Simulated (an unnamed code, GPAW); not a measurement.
# Cutoff, mesh and smearing for a 6-layer slab of Ir(111), part 2 of 3

Aim: the settings at which the work function of a 6-layer slab of Ir(111) stops moving.

GPAW 26.7.0 and the unnamed code; unnamed-code plane waves; slab in vacuum with a dipole correction, relaxation (the session's first sound run).

So far, upper work function (eV): step 2 (relaxing the atoms) 5.49.

## (3) The slab's potential

The work function is the vacuum plateau of the electrostatic potential less the Fermi level; a dipole layer lets the two faces have plateaus of their own.

This step: GPAW, PAW setups; slab in vacuum (GPAW 26.7.0).

Contents of run.py:

```python
import json
import numpy as np
from ase import Atoms
from gpaw import GPAW, PW

slab = Atoms(
    ['Ir', 'Ir', 'Ir', 'Ir', 'Ir', 'Ir'],
    positions=[
        [1.35765, 0.78384, 7.00000],
        [2.71529, 1.56767, 9.21703],
        [0.00000, 0.00000, 11.43405],
        [1.35765, 0.78384, 13.69174],
        [2.71529, 1.56767, 15.92429],
        [0.00000, -0.00000, 18.12314]],
    cell=[[2.71529, 0.0, 0.0], [1.35765, 2.35151, 0.0], [0.0, 0.0, 25.08513]],
    pbc=[True, True, False])

slab.calc = GPAW(mode=PW(400), xc='PBE', kpts={'size': (13, 13, 1), 'gamma': True},
                 occupations={'name': 'fermi-dirac', 'width': 0.1}, nbands='140%',
                 convergence={'density': 1e-05}, maxiter=200,
                 poissonsolver={'dipolelayer': 'xy'},
                 symmetry={'tolerance': 1e-3}, txt='slab.txt')
result = {}
energy = slab.get_potential_energy()
fermi = slab.calc.get_fermi_level()
v = slab.calc.get_electrostatic_potential().mean((0, 1)) - fermi
n = slab.calc.get_pseudo_density().mean((0, 1))
L = slab.cell[2, 2]
z = np.arange(len(v)) * L / len(v)
low, high = slab.positions[:, 2].min(), slab.positions[:, 2].max()
below, above = np.interp([low - 4.8, high + 4.8], z, v)
slopes = [np.interp(x, z, np.gradient(v, z)) for x in (low - 4.8, high + 4.8)]
eps = np.array([[slab.calc.get_eigenvalues(k, s) for k in range(len(slab.calc.get_ibz_k_points()))]
                for s in range(slab.calc.get_number_of_spins())]) - fermi
top, bottom = eps[eps < 0].max(), eps[eps > 0].min()
dipole = slab.get_dipole_moment()[2]
print(f'energy {energy:.4f} eV, Fermi level {fermi:.4f} eV, dipole {dipole:.5f} e A')
print(f'potential 4.8 A off the faces, from the Fermi level: lower {below:.4f} eV, upper {above:.4f} eV')
print(f'slope of the potential there: lower {slopes[0]:.5f}, upper {slopes[1]:.5f} eV/A')
print(f'nearest levels on the mesh: {top:.4f} and {bottom:.4f} eV')
print('magnetic moment', round(slab.get_magnetic_moment(), 3))
result.update(energy=energy, fermi=fermi, dipole=dipole, below=below, above=above, slopes=slopes, edges=[top, bottom],
              z=z.tolist(), v=v.tolist(), n=n.tolist(), positions=slab.positions.tolist(),
              forces=slab.get_forces(apply_constraint=False).tolist(), moments=slab.get_magnetic_moments().tolist())
json.dump(result, open('result.json', 'w'))
```

Run with:

```
> OMP_NUM_THREADS=1 OPENBLAS_NUM_THREADS=1 python run.py
```

The log of the run:

```text
energy -54.2704 eV, Fermi level 5.3024 eV, dipole 0.00031 e A
potential 4.8 A off the faces, from the Fermi level: lower 5.4834 eV, upper 5.4818 eV
slope of the potential there: lower -0.00055, upper 0.00059 eV/A
nearest levels on the mesh: -0.0381 and 0.0264 eV
magnetic moment 0.0
```

Hardware: 1 thread of AMD EPYC 9R14 (Zen 4), shared host.

Numbers from this step:

```
dipole along the normal                    : 3.13e-4 e·Å
levels nearest the Fermi level on the mesh : -0.03805, 0.02641 eV from the Fermi level
upper work function                        : 5.482 eV
lower work function                        : 5.483 eV
```

The electrostatic potential energy of an electron (without an applied field's), less the Fermi level, planar mean oscillates, so the rows of the table below give means over windows of 2.25 Å about each position, cut where the curve ends. Its maxima inside the range that stand out by 2 % of the span (Å: eV): 8.0: -1.84, 10.3: -2.04, 12.5: -1.62, 14.8: -1.89, 17.0: -1.96. Its minima: 7.0: -30.9, 9.2: -31.4, 11.4: -31.2, 13.7: -31.4, 15.9: -31.3, 18.1: -30.8.

Table of electrostatic potential energy of an electron (without an applied field's), less the Fermi level, planar mean by z; means over each step:

```tsv
z (Å)	electrostatic potential energy of an electron (without an applied field's), less the Fermi level, planar mean (eV)
1.12	5.48
3.38	5.47
5.62	-0.787
7.88	-14.8
10.12	-15.1
12.38	-14.5
14.62	-14.9
16.88	-15.2
19.12	-6.52
21.38	5.44
23.62	5.48
```

The pseudo valence density, planar mean oscillates, so the rows of the table below give means over windows of 2.3 Å about each position, cut where the curve ends. Its maxima inside the range that stand out by 2 % of the span (Å: e/Å³): 6.9: 2.18, 9.2: 2.29, 11.5: 2.25, 13.6: 2.18, 15.9: 2.28, 18.2: 2.24. Its minima: 8.2: 0.383, 10.2: 0.387, 12.5: 0.359, 14.8: 0.373, 16.9: 0.399.

The pseudo valence density, planar mean by z; means over each step:

```tsv
z (Å)	pseudo valence density, planar mean (e/Å³)
1.15	0
3.45	7.8e-4
5.75	0.417
8.05	1.10
10.35	1.10
12.65	1.06
14.95	1.08
17.25	1.10
19.55	0.272
21.85	4.8e-4
24.15	0
```

Force by atom:

```tsv
atom	x (eV/Å)	y (eV/Å)	z (eV/Å)	size
Ir1	0.000	0.000	0.183	0.183
Ir2	0.000	0.000	-0.277	0.277
Ir3	0.000	0.000	0.106	0.106
Ir4	0.000	0.000	0.012	0.012
Ir5	0.000	0.000	-0.002	0.002
Ir6	0.000	0.000	-0.024	0.024
```

The potential is flat to 5.9e-4 eV/Å where it is read, so the vacuum is wide enough. The geometry is the other program's minimum; here the largest force on a free atom is 0.024 eV/Å.

## (4) Cutoff 200

The cutoff limits how sharply the smooth valence waves can vary, which tells mostly near the atoms.

run.py: that of step 3 with these lines changed.

```diff
@@ -17,3 +17,3 @@
 
-slab.calc = GPAW(mode=PW(400), xc='PBE', kpts={'size': (13, 13, 1), 'gamma': True},
+slab.calc = GPAW(mode=PW(200), xc='PBE', kpts={'size': (13, 13, 1), 'gamma': True},
                  occupations={'name': 'fermi-dirac', 'width': 0.1}, nbands='140%',
```

The log of the run:

```text
energy -50.5854 eV, Fermi level 5.3610 eV, dipole 0.00031 e A
potential 4.8 A off the faces, from the Fermi level: lower 5.5087 eV, upper 5.5073 eV
slope of the potential there: lower -0.00033, upper 0.00087 eV/A
nearest levels on the mesh: -0.0358 and 0.0306 eV
magnetic moment 0.0
```

The run finished. A setting was moved off its sound value on purpose, so it serves as a test and not as the result.

The fault put into the input: a cutoff under that of the base run: the energy of the cell lies 3.7 eV from the base value (ecut = 200).

The two runs compared:

```tsv
quantity	this run	sound run	difference
upper work function (eV)	5.5073	5.4818	0.0255
lower work function (eV)	5.5087	5.4834	0.0253
```

## (5) Cutoff 300

The cutoff limits how sharply the smooth valence waves can vary, which tells mostly near the atoms.

run.py: that of step 4 with these lines changed.

```diff
@@ -17,3 +17,3 @@
 
-slab.calc = GPAW(mode=PW(200), xc='PBE', kpts={'size': (13, 13, 1), 'gamma': True},
+slab.calc = GPAW(mode=PW(300), xc='PBE', kpts={'size': (13, 13, 1), 'gamma': True},
                  occupations={'name': 'fermi-dirac', 'width': 0.1}, nbands='140%',
```

The log of the run:

```text
energy -53.2360 eV, Fermi level 5.3126 eV, dipole 0.00030 e A
potential 4.8 A off the faces, from the Fermi level: lower 5.4898 eV, upper 5.4880 eV
slope of the potential there: lower -0.00093, upper 0.00096 eV/A
nearest levels on the mesh: -0.0363 and 0.0168 eV
magnetic moment 0.0
```

The run finished. A setting was moved off its sound value on purpose, so it serves as a test and not as the result.

The fault put into the input: a cutoff under that of the base run: the energy of the cell lies 1.0 eV from the base value (ecut = 300).

Side by side:

```tsv
quantity	this run	sound run	difference
upper work function (eV)	5.4880	5.4818	0.00622
lower work function (eV)	5.4898	5.4834	0.00640
```

## (6) Cutoff 700: ecut = 700

The cutoff limits how sharply the smooth valence waves can vary, which tells mostly near the atoms.

run.py: that of step 5 with these lines changed.

```diff
@@ -17,3 +17,3 @@
 
-slab.calc = GPAW(mode=PW(300), xc='PBE', kpts={'size': (13, 13, 1), 'gamma': True},
+slab.calc = GPAW(mode=PW(700), xc='PBE', kpts={'size': (13, 13, 1), 'gamma': True},
                  occupations={'name': 'fermi-dirac', 'width': 0.1}, nbands='140%',
```

The log of the run:

```text
energy -54.5371 eV, Fermi level 5.3015 eV, dipole 0.00030 e A
potential 4.8 A off the faces, from the Fermi level: lower 5.4843 eV, upper 5.4825 eV
slope of the potential there: lower -0.00053, upper 0.00053 eV/A
nearest levels on the mesh: -0.0380 and 0.0232 eV
magnetic moment 0.0
```

Numbers from this step:

| Property | Result |
| --- | --- |
| dipole along the normal | 2.97e-4 e·Å |
| levels nearest the Fermi level on the mesh | -0.03795, 0.02323 eV from the Fermi level |
| lower work function | 5.484 eV |

The electrostatic potential energy of an electron (without an applied field's), less the Fermi level, planar mean by z:

z (Å), electrostatic potential energy of an electron (without an applied field's), less the Fermi level, planar mean (eV) and a bar from the least value:
```
      0.0        5.5 ##############################
      0.5        5.5 ##############################
      1.0        5.5 ##############################
      1.5        5.5 ##############################
      2.0        5.5 ##############################
      2.5        5.5 ##############################
      3.0        5.5 ##############################
      3.5        5.5 ##############################
      4.0        5.5 ##############################
      4.5        5.4 ##############################
      5.0        5.1 ##############################
      5.5        4.1 #############################
      6.0        0.0 ##########################
      6.5      -14.5 ##############
      7.0      -30.8 
      7.5      -15.0 #############
      8.0       -2.1 ########################
      8.5       -7.5 ###################
      9.0      -27.4 ###
      9.5      -24.9 #####
     10.0       -5.8 #####################
     10.5       -3.1 #######################
     11.0      -18.3 ##########
     11.5      -30.9 
     12.0      -12.6 ###############
     12.5       -1.8 ########################
     13.0       -8.2 ###################
     13.5      -28.1 ##
     14.0      -23.7 ######
     14.5       -5.1 #####################
     15.0       -3.2 #######################
     15.5      -18.7 ##########
     16.0      -30.9 
     16.5      -12.4 ###############
     17.0       -2.0 ########################
     17.5      -10.2 #################
     18.0      -29.5 #
     18.5      -20.0 #########
     19.0       -2.2 ########################
     19.5        3.6 ############################
     20.0        5.0 ##############################
     20.5        5.4 ##############################
     21.0        5.5 ##############################
     21.5        5.5 ##############################
     22.0        5.5 ##############################
     22.5        5.5 ##############################
     23.0        5.5 ##############################
     23.5        5.5 ##############################
     24.0        5.5 ##############################
     24.5        5.5 ##############################
     25.0        5.5 ##############################
```

Table of pseudo valence density, planar mean by z:

```tsv
z (Å)	pseudo valence density, planar mean (e/Å³)
3.0	6.1e-5
3.5	2.4e-4
4.0	9.4e-4
4.5	0.00369
5.0	0.0145
5.5	0.0577
6.0	0.240
6.5	0.929
7.0	2.22
7.5	0.934
8.0	0.399
8.5	0.566
9.0	1.83
9.5	1.61
10.0	0.511
10.5	0.416
11.0	1.11
11.5	2.19
12.0	0.794
12.5	0.368
13.0	0.586
13.5	1.92
14.0	1.53
14.5	0.490
15.0	0.419
15.5	1.14
16.0	2.22
16.5	0.768
17.0	0.398
17.5	0.705
18.0	2.10
18.5	1.28
19.0	0.334
19.5	0.0825
20.0	0.0208
20.5	0.00521
21.0	0.00131
21.5	3.4e-4
22.0	8.7e-5
```

Force by atom:

```tsv
atom	x (eV/Å)	y (eV/Å)	z (eV/Å)	size
Ir1	0.000	0.000	0.188	0.188
Ir2	0.000	0.000	-0.277	0.277
Ir3	0.000	0.000	0.105	0.105
Ir4	0.000	0.000	0.013	0.013
Ir5	0.000	0.000	-0.001	0.001
Ir6	0.000	0.000	-0.029	0.029
```

The upper face's work function is 5.482 eV, against 5.482 eV in the first plane-wave PBE run at this geometry.

## (7) K mesh 4×4

The mesh in the plane samples the bands: a metal's Fermi level needs it dense, and band edges must lie on it.

run.py: that of step 6 with these lines changed.

```diff
@@ -17,3 +17,3 @@
 
-slab.calc = GPAW(mode=PW(700), xc='PBE', kpts={'size': (13, 13, 1), 'gamma': True},
+slab.calc = GPAW(mode=PW(400), xc='PBE', kpts={'size': (4, 4, 1), 'gamma': True},
                  occupations={'name': 'fermi-dirac', 'width': 0.1}, nbands='140%',
```

The log of the run:

```text
energy -55.7845 eV, Fermi level 5.2270 eV, dipole 0.00035 e A
potential 4.8 A off the faces, from the Fermi level: lower 5.5363 eV, upper 5.5338 eV
slope of the potential there: lower -0.00071, upper 0.00077 eV/A
nearest levels on the mesh: -0.0229 and 0.0201 eV
magnetic moment 0.0
```

The run finished with changed settings (kpts = [4, 4]); it serves as a test.

The two runs compared:

```tsv
quantity	this run	sound run	difference
upper work function (eV)	5.5338	5.4818	0.0521
lower work function (eV)	5.5363	5.4834	0.0529
```

The two runs differ clearly in the lower work function: 5.54 eV against 5.48 eV.

## (8) K mesh 8×8

The mesh in the plane samples the bands: a metal's Fermi level needs it dense, and band edges must lie on it.

run.py: that of step 7 with these lines changed.

```diff
@@ -17,3 +17,3 @@
 
-slab.calc = GPAW(mode=PW(400), xc='PBE', kpts={'size': (4, 4, 1), 'gamma': True},
+slab.calc = GPAW(mode=PW(400), xc='PBE', kpts={'size': (8, 8, 1), 'gamma': True},
                  occupations={'name': 'fermi-dirac', 'width': 0.1}, nbands='140%',
```

The log of the run:

```text
energy -54.1462 eV, Fermi level 5.3209 eV, dipole 0.00036 e A
potential 4.8 A off the faces, from the Fermi level: lower 5.4843 eV, upper 5.4814 eV
slope of the potential there: lower -0.00058, upper 0.00064 eV/A
nearest levels on the mesh: -0.0132 and 0.0022 eV
magnetic moment 0.0
```

The run finished with changed settings (kpts = [8, 8]); it serves as a test.

The two runs compared:

```tsv
quantity	this run	sound run	difference
upper work function (eV)	5.4814	5.4818	-3.1e-4
lower work function (eV)	5.4843	5.4834	9.1e-4
```

## (9) K mesh 20×20: kpts = [20, 20]

The mesh in the plane samples the bands: a metal's Fermi level needs it dense, and band edges must lie on it.

run.py: that of step 8 with these lines changed.

```diff
@@ -17,3 +17,3 @@
 
-slab.calc = GPAW(mode=PW(400), xc='PBE', kpts={'size': (8, 8, 1), 'gamma': True},
+slab.calc = GPAW(mode=PW(400), xc='PBE', kpts={'size': (20, 20, 1), 'gamma': True},
                  occupations={'name': 'fermi-dirac', 'width': 0.1}, nbands='140%',
```

The log of the run:

```text
energy -54.2811 eV, Fermi level 5.2830 eV, dipole 0.00031 e A
potential 4.8 A off the faces, from the Fermi level: lower 5.4989 eV, upper 5.4975 eV
slope of the potential there: lower -0.00058, upper 0.00059 eV/A
nearest levels on the mesh: -0.0012 and 0.0077 eV
magnetic moment 0.0
```

This step gave:

```
dipole along the normal                    : 3.06e-4 e·Å
levels nearest the Fermi level on the mesh : -0.001194, 0.007735 eV from the Fermi level
upper work function                        : 5.498 eV
lower work function                        : 5.499 eV
```

The electrostatic potential energy of an electron (without an applied field's), less the Fermi level, planar mean oscillates, so the rows of the table below give means over windows of 2.25 Å about each position, cut where the curve ends. Its maxima inside the range that stand out by 2 % of the span (Å: eV): 8.0: -1.82, 10.3: -2.01, 12.5: -1.59, 14.8: -1.87, 17.0: -1.94. Its minima: 7.0: -30.9, 9.2: -31.4, 11.4: -31.2, 13.7: -31.3, 15.9: -31.3, 18.1: -30.8.

Table of electrostatic potential energy of an electron (without an applied field's), less the Fermi level, planar mean by z; means over each step:

```tsv
z (Å)	electrostatic potential energy of an electron (without an applied field's), less the Fermi level, planar mean (eV)
1.12	5.50
3.38	5.48
5.62	-0.776
7.88	-14.8
10.12	-15.1
12.38	-14.5
14.62	-14.9
16.88	-15.2
19.12	-6.51
21.38	5.46
23.62	5.50
```

The upper face's work function is 5.498 eV, against 5.482 eV in the first plane-wave PBE run at this geometry.

## (10) Scheme Fermi-Dirac, smearing 0.01

Smearing changes the occupations near the Fermi level, and with them the level itself. Smearing helps the SCF of a metal converge, but it blurs occupations at band edges near the Fermi level.

run.py: that of step 9 with these lines changed.

```diff
@@ -17,4 +17,4 @@
 
-slab.calc = GPAW(mode=PW(400), xc='PBE', kpts={'size': (20, 20, 1), 'gamma': True},
-                 occupations={'name': 'fermi-dirac', 'width': 0.1}, nbands='140%',
+slab.calc = GPAW(mode=PW(400), xc='PBE', kpts={'size': (13, 13, 1), 'gamma': True},
+                 occupations={'name': 'fermi-dirac', 'width': 0.01}, nbands='140%',
                  convergence={'density': 1e-05}, maxiter=200,
```

The log of the run:

```text
energy -54.2750 eV, Fermi level 5.3119 eV, dipole 0.00032 e A
potential 4.8 A off the faces, from the Fermi level: lower 5.4709 eV, upper 5.4692 eV
slope of the potential there: lower -0.00055, upper 0.00062 eV/A
nearest levels on the mesh: -0.0390 and 0.0173 eV
magnetic moment 0.0
```

This step gave:

| Quantity | Value |
| --- | --- |
| dipole along the normal | 3.16e-4 e·Å |
| levels nearest the Fermi level on the mesh | -0.03899, 0.01735 eV from the Fermi level |
| upper work function | 5.469 eV |
| lower work function | 5.471 eV |

Table of electrostatic potential energy of an electron (without an applied field's), less the Fermi level, planar mean by z:

```tsv
z (Å)	electrostatic potential energy of an electron (without an applied field's), less the Fermi level, planar mean (eV)
0.0	5.47
0.5	5.47
1.0	5.47
1.5	5.47
2.0	5.47
2.5	5.47
3.0	5.47
3.5	5.47
4.0	5.45
4.5	5.38
5.0	5.12
5.5	4.09
6.0	-0.00791
6.5	-14.5
7.0	-30.8
7.5	-15.0
8.0	-2.20
8.5	-7.56
9.0	-27.4
9.5	-24.9
10.0	-5.88
10.5	-3.17
11.0	-18.3
11.5	-31.0
12.0	-12.7
12.5	-1.82
13.0	-8.23
13.5	-28.1
14.0	-23.8
14.5	-5.19
15.0	-3.22
15.5	-18.7
16.0	-30.9
16.5	-12.4
17.0	-2.10
17.5	-10.2
18.0	-29.4
18.5	-20.0
19.0	-2.22
19.5	3.52
20.0	4.98
20.5	5.34
21.0	5.44
21.5	5.46
22.0	5.47
22.5	5.47
23.0	5.47
23.5	5.47
24.0	5.47
24.5	5.47
```

The upper face's work function is 5.469 eV, against 5.482 eV in the first plane-wave PBE run at this geometry.

(Part 2 of 3 ends here.)

[Logs are printed without paths, hosts, clocks, repeated set-up lines and the standing remarks that a program may print on its own settings, such as how far it seeks lower states.]

[Hosts, paths, dates, database ids (printed as entryN), source tags and the programs' standing remarks are cut or masked in the printed files.]
